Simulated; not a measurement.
Entries from a set of simulations; values are calculated unless marked as measured.

### Simulated STM of Fe monolayer on Pt(111), started antiferromagnetic

The cell holds 10 atoms: 8 Pt and 2 Fe. Its edges and angles: a = 5.544 Å, b = 2.772 Å, c = 26.013 Å, α = 90.0°, β = 90.0°, γ = 60.0°. Vacuum lies along c.

```yaml
method: plane-wave DFT, PBE, built-in PAW; Tersoff-Hamann images (and 3 further levels or steps)
program: unnamed code
settings_of_one_run: cutoff 420 eV, 12×24×1 k-mesh, Fermi-Dirac occupations, smearing width 0.05 eV, collinear spin, surface Fe monolayer on Pt(111), started antiferromagnetic, biases (-0.1, -0.5, -1, 0.1, 0.5, 1) V, heights (3.5) Å, PAW set soft 2, starting moments 0 0 0 0 0 0 0 0 3 -3 μB
cost: 6 runs, 2.4 h in all on 4 threads of Arm Neoverse V1, shared host (the runs of this entry)
notes: In doubt: warnings of the run leave room for a lower electronic state, so energies may not be the lowest and differences between runs may mislead. The run is spin-polarised, with a total moment of 0.00 μB a cell (absolute 6.67). The program’s warnings: other magnetic order and xc potential rough in thin density. Windows of 0.1 eV or less hold few states of the mesh, so their images are sensitive to sampling. The in-plane cell was held at the value typed in, not relaxed. Spin-orbit coupling is left out, which matters for the bands of elements this heavy. The program flags that a lower electronic or magnetic state may exist in some of these runs, so differences between them are in doubt.
work_function: 4.66 eV
filled_states_sample_bias_minus_0p1_v_setpoint_the_mean_density_at_3p5_a: corrugation 0.020 Å, highest over Pt
filled_states_sample_bias_minus_0p5_v_setpoint_the_mean_density_at_3p5_a: corrugation 0.0075 Å, too flat to name a site
filled_states_sample_bias_minus_1_v_setpoint_the_mean_density_at_3p5_a: corrugation 0.0044 Å, too flat to name a site
empty_states_sample_bias_plus_0p1_v_setpoint_the_mean_density_at_3p5_a: corrugation 0.056 Å, highest over Pt
empty_states_sample_bias_plus_0p5_v_setpoint_the_mean_density_at_3p5_a: corrugation 0.032 Å, highest over Pt
empty_states_sample_bias_plus_1_v_setpoint_the_mean_density_at_3p5_a: corrugation 0.014 Å, highest over Fe
```

The bright spots lie over Pt in the filled states and over Pt or, by bias and height, over Fe in the empty states, with corrugations from 0.0044 to 0.056 Å. Between 3 and 5 Å the density falls as exp(−2κz) with κ from 1.06 to 1.22 Å⁻¹, so the current drops by a factor of 8.3 to 12 per ångström.

[Logs are printed without paths, hosts, clocks, repeated set-up lines and the standing remarks that a program may print on its own settings, such as how far it seeks lower states.]

[Hosts, paths, dates, database ids (printed as entryN), source tags and the programs' standing remarks are cut or masked in the printed files.]
